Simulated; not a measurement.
**Scatterers in a Na chain started as a zigzag**

Wanted: T(E), conductance and thermopower of the chain with each of a few defects.

Method: DFT PBE, plane waves, PAW; relaxation of a chain's period, in the first sound run; inputs show where later runs differ.

**1. Starting point**

The cell holds 2 atoms: 2 Na. Its edges and angles: a = 9.000 Å, b = 7.500 Å, c = 5.570 Å, α = 90.0°, β = 90.0°, γ = 90.0°. Vacuum lies along a and b. The structure's axis is c.

As a file:

```cif
data_structure
_symmetry_space_group_name_H-M 'P 1'
_symmetry_Int_Tables_number 1
_cell_length_a 9.0000
_cell_length_b 7.5000
_cell_length_c 5.5696
_cell_angle_alpha 90.000
_cell_angle_beta 90.000
_cell_angle_gamma 90.000
_cell_volume 375.95
loop_
_atom_site_label
_atom_site_type_symbol
_atom_site_fract_x
_atom_site_fract_y
_atom_site_fract_z
_atom_site_occupancy
Na1 Na 0.41774 0.50000 0.00000 1
Na2 Na 0.58226 0.50000 0.50000 1
```

**2. Relaxation of atoms and period**

Band widths follow the bond lengths, so the chain is relaxed first. The atoms and the third cell vector are free; the box across stays fixed as vacuum. Moments are seeded so that a magnetic state can form if it lies lower. A Fermi-Dirac smearing is set since the result may be a metal. The pressure printed is a third of the stress's trace over the whole box, vacuum included; only the stress along the axis is relaxed.

input.yaml

```yaml
crystal:
  lattice:
    - [9.0, 0.0, 0.0]
    - [0.0, 7.5, 0.0]
    - [0.0, 0.0, 5.5696334158]
  atoms:
    - { symbol: Na, position: [0.417738149, 0.5, 0.0], spin: 0.5 }
    - { symbol: Na, position: [0.582261851, 0.5, 0.5], spin: 0.5 }
magnetization:
  spin_polarized: true
kpoints:
  mp_grid: { grid: [1, 1, 15] }
scf:
  occupations: { method: fermi_dirac, width: 0.05 }
hamiltonian:
  xc: pbe
relax:
  cell: { fix: [a, b, alpha, beta, gamma] }
  max_steps: 60
```

Launch:

```sh
$ dft run input.yaml --threads 4 --pin off --max-ram 8192MiB --backend cpu --events-out ev --progress --plain --runs-dir out
```

Numbers of over 12 decimals in the logs are rounded to 6 here.

The log of the run:

```text
Engine: dft, x86_64-unknown-linux-gnu
Pseudopotentials: kind: paw
Pseudopotential: Na, paw, valence charge 9, recommended cutoff 420 eV (normal), Na.paw
Functional definition: PBE
  parameter kappa = 0.804
  parameter beta = 0.066725
  exchange = pbe_x(kappa = kappa, mu = beta*pi^2/3)
  correlation = pbe_c(beta = beta)
Crystal: 2 atoms, lattice volume = 375.950 Å³
Basis set: ecut = 420 eV, 7369 PW (Γ), exchange–correlation on 128×108×80 points (8 copies of the dense FFT grid, shifted against one another)
Bands: 14, of which v1, the nominal top of the filled ones, is band 9 counted from 1 (8 counted from 0)
Symmetry: 8 space group operations
Space group: Pmma (ITA 51), of the structure as read, at distance tolerance 7.2e-5 Å
Magnetic group: BNS 51.289 (UNI 387), of the structure as read, at distance tolerance 7.2e-5 Å
k-points: 8 of 15
Non-local potential: Na, projectors of the file, l = 0: 3, l = 1: 2, l = 2: 1
PAW form: soft (Blöchl's): semilocal exchange-correlation on the pseudo side does not see the compensation charge
PAW one-centre angular grid: Na, 110 points (default); XC on 64 Gauss nodes
Initial density: superposition of atomic densities (neutral atoms: chi_scale 0, normalization atom)
Starting moments: Σ|m| = 1 μB on 2 of 2 sites
Initial wavefunctions: pseudopotential atomic-orbital guess
Functional: x = pbe(κ = 0.804, μ = 0.219515), c = pbe(β = 0.066725)
iter 1 solved again at ethr=6.63e-4 eV; its pass at ethr=3.10e-3 eV (dr2=1.19e-1 eV) is discarded
SCF iter   1: F=—  HF=-2971.674987 eV  |F-HF|=—  |Δ(HF+E_count)|=         —  Δρ=1.61e-2 (↑1.61e-2 ↓1.53e-2)  dr2=1.22e-1  dr2_m=8.46e-1  M=0.023 μB ∫|m|=0.060 μB  β_m=0.30  ethr=6.63e-4  ⟨swp⟩=1.0  Hψ=1628  notcnv=0
preconditioner: auto → Resta (q_TF=auto, 1.644 Å⁻¹)  ε∞=1.8  [insulator: Δε(μ)=0.220 eV  Ē_g=3.078 eV  σ=0.050 eV  W_gap=0.80  n_scr=32 (ndim 8)  ℏωp=2.7 eV  f_vac=0.552  D(μ)=0.56/eV (n_scr^D=0)  ε∞_Penn≈1.8  vacuum switching on, ρ_ref=6.9e-4 e/Å³]
spin=Collinear: Resta preconditioning applied to the charge; magnetization (m = ρ↑ − ρ↓) channel mixes plain (no charge-response kernel on spin).
SCF iter   2: F=—  HF=-2971.761906 eV  |F-HF|=—  |Δ(HF+E_count)|=   8.69e-2  Δρ=1.14e-2 (↑1.14e-2 ↓1.10e-2)  dr2=6.43e-2  dr2_m=4.28e-1  M=0.015 μB ∫|m|=0.044 μB  β_m=0.30  ethr=6.63e-4  ⟨swp⟩=1.9  Hψ=256  notcnv=0
SCF iter   3: F=—  HF=-2971.806657 eV  |F-HF|=—  |Δ(HF+E_count)|=   4.48e-2  Δρ=8.09e-3 (↑7.80e-3 ↓8.09e-3)  dr2=8.77e-4  dr2_m=2.18e-1  M=0.010 μB ∫|m|=0.032 μB  β_m=0.30  ethr=3.57e-4  ⟨swp⟩=3.8  Hψ=412  notcnv=0
SCF iter   4: F=—  HF=-2971.831208 eV  |F-HF|=—  |Δ(HF+E_count)|=   2.46e-2  Δρ=5.72e-3 (↑5.60e-3 ↓5.72e-3)  dr2=4.41e-4  dr2_m=1.10e-1  M=0.007 μB ∫|m|=0.023 μB  β_m=0.30  ethr=4.87e-6  ⟨swp⟩=2.5  Hψ=431  notcnv=0
SCF iter   5: F=—  HF=-2971.844013 eV  |F-HF|=—  |Δ(HF+E_count)|=   1.28e-2  Δρ=4.05e-3 (↑4.05e-3 ↓4.01e-3)  dr2=9.90e-5  dr2_m=5.60e-2  M=0.005 μB ∫|m|=0.017 μB  β_m=0.30  ethr=2.45e-6  ⟨swp⟩=2.7  Hψ=442  notcnv=0
SCF iter   6: F=—  HF=-2971.850536 eV  |F-HF|=—  |Δ(HF+E_count)|=   6.52e-3  Δρ=2.88e-3 (↑2.87e-3 ↓2.88e-3)  dr2=4.04e-5  dr2_m=2.85e-2  M=0.004 μB ∫|m|=0.013 μB  β_m=0.30  ethr=5.50e-7  ⟨swp⟩=2.0  Hψ=418  notcnv=0
Mixer restart at iter 6: flushing history
spin-set hold released at iteration 6 (site moments contracting): the magnetisation degrees of freedom join the quasi-Newton model from the next iteration; the mixer history was flushed
SCF iter   7: F=—  HF=-2971.853882 eV  |F-HF|=—  |Δ(HF+E_count)|=   3.35e-3  Δρ=2.06e-3 (↑2.05e-3 ↓2.06e-3)  dr2=2.45e-5  dr2_m=1.45e-2  M=0.003 μB ∫|m|=0.009 μB  β_m=0.65  ethr=2.24e-7  ⟨swp⟩=2.0  Hψ=368  notcnv=0
SCF iter   8: F=—  HF=-2971.857536 eV  |F-HF|=—  |Δ(HF+E_count)|=   3.65e-3  Δρ=2.31e-5 (↑2.30e-5 ↓2.31e-5)  dr2=1.15e-6  dr2_m=1.78e-6  M=0.000 μB ∫|m|=0.001 μB  β_m=0.82  ethr=1.36e-7  ⟨swp⟩=2.1  Hψ=423  notcnv=0
SCF iter   9: F=—  HF=-2971.857598 eV  |F-HF|=—  |Δ(HF+E_count)|=   6.20e-5  Δρ=5.69e-6 (↑5.69e-6 ↓5.52e-6)  dr2=2.78e-7  dr2_m=9.77e-8  M=0.000 μB ∫|m|=0.000 μB  β_m=0.91  ethr=6.42e-9  ⟨swp⟩=2.4  Hψ=375  notcnv=0
SCF iter  10: F=—  HF=-2971.857618 eV  |F-HF|=—  |Δ(HF+E_count)|=   1.94e-5  Δρ=6.73e-7 (↑6.73e-7 ↓4.63e-7)  dr2=1.82e-8  dr2_m=3.18e-10  M=0.000 μB ∫|m|=0.000 μB  β_m=0.96  ethr=5.56e-10  ⟨swp⟩=4.8  Hψ=608  notcnv=0
SCF iter  11: F=-2971.857619 eV  HF=-2971.857619 eV  |F-HF|=1.28e-8  |Δ(HF+E_count)|=   1.55e-6  Δρ=2.45e-7 (↑2.18e-7 ↓2.45e-7)  dr2=4.59e-10  dr2_m=1.27e-12  M=-0.000 μB ∫|m|=0.000 μB  ethr=1.01e-10  ⟨swp⟩=4.0  Hψ=530  notcnv=0
WARN: the starting moments were not kept: the SCF closed with an absolute magnetisation of 1.8e-6 μB, where they sum to 1 μB in size (2 sites). That is at most 0.1 of that sum. Measured as dr2_m measures the in/out step, that magnetisation stands 1.1e-13 eV from none, at or under the dr2_threshold of 1.0e-7 eV: it is no larger than a step whose dr2_m would equal this threshold. The system may hold no moment; this SCF [...]
SCF 1 converged in 11 iterations: F = -2971.857619 eV  dr2 = 4.59e-10
  greatest PAW one-centre occupation: 0.999 electrons in one spin orbital (limit 2), on the Na atom at site 1 (counted from 0), in its partial waves of l = 0
relax step   1: F+E_penalty+E_count = -2971.85761919 eV  Δ(F+E_penalty+E_count) = +0.000e0 eV  max|allowed force component| = 2.030e-1 eV/Å  Δτ_max = 0.0000 Å  P = -0.069 GPa  Ω = 375.950 Å³  fix = [a, b, alpha, beta, gamma]  reactions: a -0.026, b -0.353 GPa  (11 SCF iters, dr2 threshold 1.00e-7 eV, accepted)
Crystal: 2 atoms, lattice volume = 374.390 Å³
Basis set: ecut = 420 eV, 7349 PW (Γ), exchange–correlation on 128×108×80 points (8 copies of the dense FFT grid, shifted against one another)
Initial density: handed on by an earlier stage of this run
Starting moments: Σ|m| = 1 μB on 2 of 2 sites; this step starts from the density that it was given
Initial wavefunctions: those handed on with the density
iter 1 solved again at ethr=1.21e-6 eV; its pass at ethr=3.10e-3 eV (dr2=2.17e-4 eV) is discarded
SCF iter   1: F=—  HF=-2971.863535 eV  |F-HF|=—  |Δ(HF+E_count)|=         —  Δρ=2.17e-3 (↑2.17e-3 ↓2.12e-3)  dr2=2.83e-4  dr2_m=1.57e-2  M=-0.000 μB ∫|m|=0.010 μB  β_m=0.30  ethr=1.21e-6  ⟨swp⟩=2.7  Hψ=1713  notcnv=0
preconditioner: auto → Resta (q_TF=auto, 1.645 Å⁻¹)  ε∞=1.8  [insulator: Δε(μ)=0.324 eV  Ē_g=2.991 eV  σ=0.050 eV  W_gap=0.92  n_scr=32 (ndim 8)  ℏωp=2.7 eV  f_vac=0.578  D(μ)=0.39/eV (n_scr^D=0)  ε∞_Penn≈1.8  vacuum switching on, ρ_ref=6.5e-4 e/Å³]
[...]
SCF 3 converged in 8 iterations: F = -2971.923314 eV  dr2 = 2.65e-10
relax step   3: F+E_penalty+E_count = -2971.92331355 eV  Δ(F+E_penalty+E_count) = -4.651e-2 eV  max|allowed force component| = 5.268e-2 eV/Å  Δτ_max = 0.1934 Å  P = -0.231 GPa  Ω = 367.986 Å³  energy of the carried Pulay correction = +2.301e-5 eV  fix = [a, b, alpha, beta, gamma]  reactions: a -0.172, b -0.369 GPa  (8 SCF iters, dr2 threshold 2.00e-7 eV, accepted)
[...]
relax step   4: F+E_penalty+E_count = -2971.95253315 eV  Δ(F+E_penalty+E_count) = -2.922e-2 eV  max|allowed force component| = 5.109e-3 eV/Å  Δτ_max = 0.1455 Å  P = -0.298 GPa  Ω = 349.188 Å³  energy of the carried Pulay correction = +7.932e-5 eV  fix = [a, b, alpha, beta, gamma]  reactions: a -0.292, b -0.389 GPa  (7 SCF iters, dr2 threshold 1.73e-7 eV, accepted)
[...]
relax step   5: F+E_penalty+E_count = -2971.97291244 eV  Δ(F+E_penalty+E_count) = -2.038e-2 eV  max|allowed force component| = 2.698e-2 eV/Å  Δτ_max = 0.0848 Å  P = -0.324 GPa  Ω = 330.996 Å³  energy of the carried Pulay correction = +1.367e-4 eV  fix = [a, b, alpha, beta, gamma]  reactions: a -0.379, b -0.407 GPa  (8 SCF iters, dr2 threshold 1.13e-7 eV, accepted)
[...]
relax step   6: F+E_penalty+E_count = -2971.98657999 eV  Δ(F+E_penalty+E_count) = -1.367e-2 eV  max|allowed force component| = 2.195e-2 eV/Å  Δτ_max = 0.0475 Å  P = -0.311 GPa  Ω = 312.687 Å³  energy of the carried Pulay correction = +1.975e-4 eV  fix = [a, b, alpha, beta, gamma]  reactions: a -0.426, b -0.423 GPa  (7 SCF iters, dr2 threshold 8.57e-8 eV, accepted)
[...]
relax step   7: F+E_penalty+E_count = -2971.98903339 eV  Δ(F+E_penalty+E_count) = -2.453e-3 eV  max|allowed force component| = 1.515e-3 eV/Å  Δτ_max = 0.0038 Å  P = -0.282 GPa  Ω = 304.324 Å³  energy of the carried Pulay correction = +2.264e-4 eV  fix = [a, b, alpha, beta, gamma]  reactions: a -0.409, b -0.429 GPa  (7 SCF iters, dr2 threshold 3.01e-8 eV, accepted)
Basis set: ecut = 420 eV, 5957 PW (Γ), exchange–correlation on 128×108×64 points (8 copies of the dense FFT grid, shifted against one another)
Initial wavefunctions: pseudopotential atomic-orbital guess (no wavefunctions were taken with the density)
iter 1 solved again at ethr=9.96e-8 eV; its pass at ethr=3.10e-3 eV (dr2=1.79e-5 eV) is discarded
SCF iter   1: F=—  HF=-2971.988392 eV  |F-HF|=—  |Δ(HF+E_count)|=         —  Δρ=3.49e-5 (↑3.49e-5 ↓3.49e-5)  dr2=1.79e-6  dr2_m=9.74e-12  M=-0.000 μB ∫|m|=0.000 μB  β_m=0.30  ethr=9.96e-8  ⟨swp⟩=3.2  Hψ=1896  notcnv=0
preconditioner: auto → Resta (q_TF=auto, 1.703 Å⁻¹)  ε∞=2.0  [insulator: Δε(μ)=0.446 eV  Ē_g=2.985 eV  σ=0.050 eV  W_gap=0.98  n_scr=26 (ndim 8)  ℏωp=3.0 eV  f_vac=0.527  D(μ)=0.15/eV (n_scr^D=0)  ε∞_Penn≈2.0]
spin=Collinear: Resta preconditioning applied to the charge; magnetization (m = ρ↑ − ρ↓) channel mixes plain (no charge-response kernel on spin).
SCF iter   2: F=—  HF=-2971.988392 eV  |F-HF|=—  |Δ(HF+E_count)|=   3.85e-7  Δρ=2.38e-5 (↑2.38e-5 ↓2.38e-5)  dr2=7.93e-7  dr2_m=4.67e-12  M=-0.000 μB ∫|m|=0.000 μB  β_m=0.55  ethr=9.94e-9  ⟨swp⟩=1.8  Hψ=300  notcnv=0
SCF iter   3: F=—  HF=-2971.988394 eV  |F-HF|=—  |Δ(HF+E_count)|=   2.08e-6  Δρ=3.79e-6 (↑3.79e-6 ↓3.79e-6)  dr2=2.43e-8  dr2_m=2.15e-13  M=-0.000 μB ∫|m|=0.000 μB  β_m=0.65  ethr=4.40e-9  ⟨swp⟩=3.0  Hψ=390  notcnv=0
SCF iter   4: F=—  HF=-2971.988394 eV  |F-HF|=—  |Δ(HF+E_count)|=   6.52e-8  Δρ=1.42e-7 (↑1.42e-7 ↓1.41e-7)  dr2=5.86e-10  dr2_m=1.57e-15  M=-0.000 μB ∫|m|=0.000 μB  β_m=0.83  ethr=1.35e-10  ⟨swp⟩=3.0  Hψ=336  notcnv=0
SCF iter   5: F=—  HF=-2971.988394 eV  |F-HF|=—  |Δ(HF+E_count)|=   1.91e-8  Δρ=2.28e-8 (↑2.27e-8 ↓2.28e-8)  dr2=3.17e-11  dr2_m=5.16e-16  M=-0.000 μB ∫|m|=0.000 μB  β_m=0.91  ethr=3.25e-12  ⟨swp⟩=2.0  Hψ=240  notcnv=0
SCF iter   6: F=-2971.988394 eV  HF=-2971.988394 eV  |F-HF|=1.27e-11  |Δ(HF+E_count)|=  6.05e-11  Δρ=6.14e-9 (↑6.10e-9 ↓6.14e-9)  dr2=3.14e-12  dr2_m=3.33e-17  M=-0.000 μB ∫|m|=0.000 μB  ethr=1.00e-12  ⟨swp⟩=5.1  Hψ=748  notcnv=0
the starting moments were not kept: the SCF closed with an absolute magnetisation of 3.1e-8 μB, where they sum to 1 μB in size (2 sites). That is at most 0.1 of that sum. Measured as dr2_m measures the in/out step, that magnetisation stands 7.0e-17 eV from none, at or under the dr2_threshold of 2.0e-11 eV: it is no larger than a step whose dr2_m would equal this threshold.
SCF 8 converged in 6 iterations: F = -2971.988394 eV  dr2 = 3.14e-12
relax step   8: F+E_penalty+E_count = -2971.98839427 eV  Δ(F+E_penalty+E_count) = +6.391e-4 eV  max|allowed force component| = 1.652e-3 eV/Å  Δτ_max = 0.0000 Å  P = -0.282 GPa  Ω = 304.324 Å³  fix = [a, b, alpha, beta, gamma]  reactions: a -0.408, b -0.428 GPa  stress off target by 8.80e-3 GPa on what of the cell is left free  SCF on the basis re-selected at this cell (its energy is not comparable with the rows above)  (6 SCF iters)
basis re-selected at this cell: Δ(F+E_penalty+E_count) = +6.391e-4 eV, ΔP = +0.001 GPa vs the last step (what re-selecting the basis moved, of the pressure what is left beyond the Pulay correction that the steps carried, after the strain that the cell walked since its last selection, with what the two solves' SCF thresholds leave and, on support functions, any second-order correction that the steps lacked; it is no measure of the basis error at this ecutwfc). The dense FFT grid was sized anew with the basis: this SCF ran on 64×54×32 points, the steps before it on 64×54×40, so part of this shift can come from that change (see relax.cell in the input reference). [rest of the remark cut]
SCF converged after 6 iterations
Magnetization: -0.0000 μB (9.0000 up, 9.0000 down)
Absolute magnetization: 0.0000 μB (∫|ρ↑−ρ↓|, with the PAW one-centre terms)
Spin contamination: 0.0000 ħ² per cell (⟨S²⟩ above its minimum at these occupations)
Per-site moments (μB) at R_I (Å): [(-1.1269080012942287e-9, 1.400448), (-1.1269079621510821e-9, 1.400448)]
Free energy (F): -2971.988394 eV
Harris-Foulkes:  -2971.988394 eV  (|F-HF|=1.27e-11)
Internal energy: -2971.986237 eV  (E = F + TS)
E sigma→0 (E₀):  -2971.987316 eV
Entropy (-TS):   -0.002157 eV (-1.079 meV/atom)
Fermi energy:    -1.125159 eV
--- Per-component energies (eV) ---
  E_band       = -549.519945
  E_kinetic    = 238.948623
  E_local      = -3951.098609  (includes V_loc(G=0)·N_el)
  E_nonlocal   = 230.017111
  E_hartree    = 1554.644058
  E_xc         = -75.197472
  E_vxc        = -96.557677  (∫ρ·V_xc dr)
  E_paw        = -526.411666  (= ΣΔE_a)
  E_vpaw       = -80.117389  (= ΣTr[D̂ρ^β])
  E_aug_tail   = -0.000062  (compensation charges beyond the density's cutoff)
  E_ewald      = -442.888220
  E_smearing   = -0.002157  (= −TS)
  E_closure    = -0.000000  (closes the sum)
  Σ components = -2971.988394   (vs F -2971.988394, Δ=0.00e0)
--- Forces (eV/Å), atoms counted from 1 ---
  atom   1  Na     0.00165225    -0.00000000     0.00000000
  atom   2  Na    -0.00165225     0.00000000     0.00000000
  max |Σ_I F_I| component: 2.17e-19 eV/Å
--- Stress (GPa, compression-positive) ---
       -0.408183       0.000000       0.000000
        0.000000      -0.427777       0.000000
        0.000000       0.000000      -0.008797
  P = ⅓ Tr σ = -0.2816 GPa (-2.816 kbar)
--- Relaxed structure (7 steps of the walk, 7 accepted, 1 SCFs on fresh bases) ---
  F+E_penalty+E_count = -2971.98839427 eV   max|allowed force component| = 1.652e-3 eV/Å   (the final SCF, on the basis selected at the relaxed cell)
  cell:  # Å, volume = 304.3244 Å³
    - [9.0, 0.0, 0.0]
    - [0.0, 7.5, 0.0]
    - [0.0, 0.0, 4.508509]
  atoms:
    - { symbol: Na, position: [0.358966, 0.500000, 0.0] }
    - { symbol: Na, position: [0.641034, 0.500000, 0.5] }
```

Run time: 5.6 s. Hardware: 4 threads of AMD EPYC 9R45, shared host; peak memory 0.61 GiB.

Relaxation path:

```
step  energy less that of the first step (eV)  largest force component (eV/Å)  pressure (GPa)  volume (Å³)
   1                                   0.0000                          0.2030           -0.07       375.95
   2                                  -0.0192                          0.1751           -0.10       374.39
   3                                  -0.0657                          0.0527           -0.23       367.99
   4                                  -0.0949                          0.0051           -0.30       349.19
   5                                  -0.1153                          0.0270           -0.32       331.00
   6                                  -0.1290                          0.0220           -0.31       312.69
   7                                  -0.1314                          0.0015           -0.28       304.32
  8*                                  -0.1308                          0.0017           -0.28       304.32
```

Relaxation steps marked * repeat the geometry before them on a plane-wave basis chosen anew for their cell, so energy and pressure can jump there.

The run keeps the 8 symmetry operations that it works with, so distortions that break them were not tested.

```
cell as run  before  after   change
      c (Å)   5.570  4.509  -19.1 %
```

The atoms that moved most (Å, along periodic axes as changes of fractional coordinates times the final cell, across vacuum about the mean position):

```
atom      dx     dy     dz  length
 Na1  -0.529  0.000  0.000   0.529
 Na2   0.529  0.000  0.000   0.529
```

The relaxed structure:

```xyz
2
Lattice="9.0000 0.0000 0.0000 0.0000 7.5000 0.0000 0.0000 0.0000 4.5085" Properties=species:S:1:pos:R:3
Na    3.2307    3.7500    0.0000
Na    5.7693    3.7500    2.2543
```

Numbers from this step:

```
energy at zero smearing    : -2971.9873 eV
cell length along the wire : 4.509 Å
```

The cell's length comes to 4.509 Å with no moment. That is -19 % against the start, more than a small adjustment.

The cell shrank by 19.1 % in its periodic edges. First to last step the energy falls by 0.131 eV, across changes of basis; the largest move, 0.53 Å, is that of Na1 and 1 other atom alike.

(Continued in part 2 of 4.)

[Logs are printed without paths, hosts, clocks, repeated set-up lines and the standing remarks that a program may print on its own settings, such as how far it seeks lower states.]

[Hosts, paths, dates, database ids (printed as entryN), source tags and the programs' standing remarks are cut or masked in the printed files.]
